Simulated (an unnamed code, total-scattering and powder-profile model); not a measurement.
## Cr2Cu: G(r) from the structure

Space group P-3m1 (no. 164), a = 2.4905 Å, c = 6.6261 Å.

| site | atom | x | y | z |
| --- | --- | --- | --- | --- |
| 1a | Cu | 0 | 0 | 0 |
| 2d | Cr | 2/3 | 1/3 | 0.3336 |

The structure is made up (other elements in a known structure type) and was relaxed with DFT (PBE) in that symmetry; it need not be stable.

G(r) = 4πr[ρ(r) − ρ₀] is calculated in real space: each pair gives a Gaussian of variance (Ui + Uj)(1 − δ₂/r² + Qbroad²r²) and weight bi bj/⟨b⟩², damped by exp(−(Qdamp r)²/2) and cut at Qmax. Settings: X-ray weights (bi = Z), Uiso Cu 0.0034, Cr 0.0038 Å², Qmax 18 Å⁻¹, Qdamp 0.02 Å⁻¹, Qbroad 0.01 Å⁻¹, δ₂ 2.5 Å², r up to 12.0 Å.

Predict G(r) up to 12 Å.

| maximum (Å) | G (Å⁻²) | heaviest pairs near it |
| --- | --- | --- |
| 2.55 | 14.6 | Cu–Cr 2.637 Å, 6 per Cu on average; Cr–Cr 2.490 to 2.633 Å, 9 per Cr on average; Cu–Cu 2.490 Å, 6 per Cu on average |
| 3.62 | 3.6 | Cu–Cr 3.627 Å, 6 per Cu on average; Cr–Cr 3.624 Å, 3 per Cr on average |

Weights bi bj/⟨b⟩² an atom pair: Cu–Cu 1.28, Cu–Cr 1.06, Cr–Cr 0.87.

Maxima of clear prominence from the shortest distance on, r in Å (G in Å⁻²): 2.55 (14.6), 3.62 (3.6), 4.38 (11.5), 5.08 (-0.6), 5.74 (6.5), 6.14 (-1.8), 6.66 (10.0), 7.11 (1.3), 7.53 (1.7), 7.88 (4.7), 8.32 (4.2), 8.99 (5.3), 9.76 (1.8), 10.37 (2.4), 10.90 (5.0), 11.26 (3.4).

Partial contributions at the maxima (each with its share of the baseline):

```
r (Å)  Cu-Cu  Cu-Cr  Cr-Cr
 2.55    3.7    4.1    6.7
 3.60   -0.4    3.1    0.8
 4.40    1.2    6.0    4.0
 5.10    0.6   -1.4    0.2
 5.75   -0.6    5.7    1.4
 6.15   -0.6   -0.2   -1.0
 6.65    2.3    3.3    4.4
 7.10    2.3   -2.8    1.8
 7.55    0.2    0.9    0.5
 7.90    1.8    0.4    2.4
 8.30    1.2    0.9    1.9
 9.00    0.8    2.5    2.0
```

Measured cost: 21 s on 4 threads of Intel Xeon Platinum 8375C at 2.90GHz (Ice Lake), shared host (unnamed code, cell relaxation, PBE, spin-polarised, Cr2Cu, 3 atoms, k-mesh 12×12×5, cutoff 420 eV).

[Logs are printed without paths, hosts, clocks, repeated set-up lines and the standing remarks that a program may print on its own settings, such as how far it seeks lower states.]

[A formula made up here can match a known compound.]
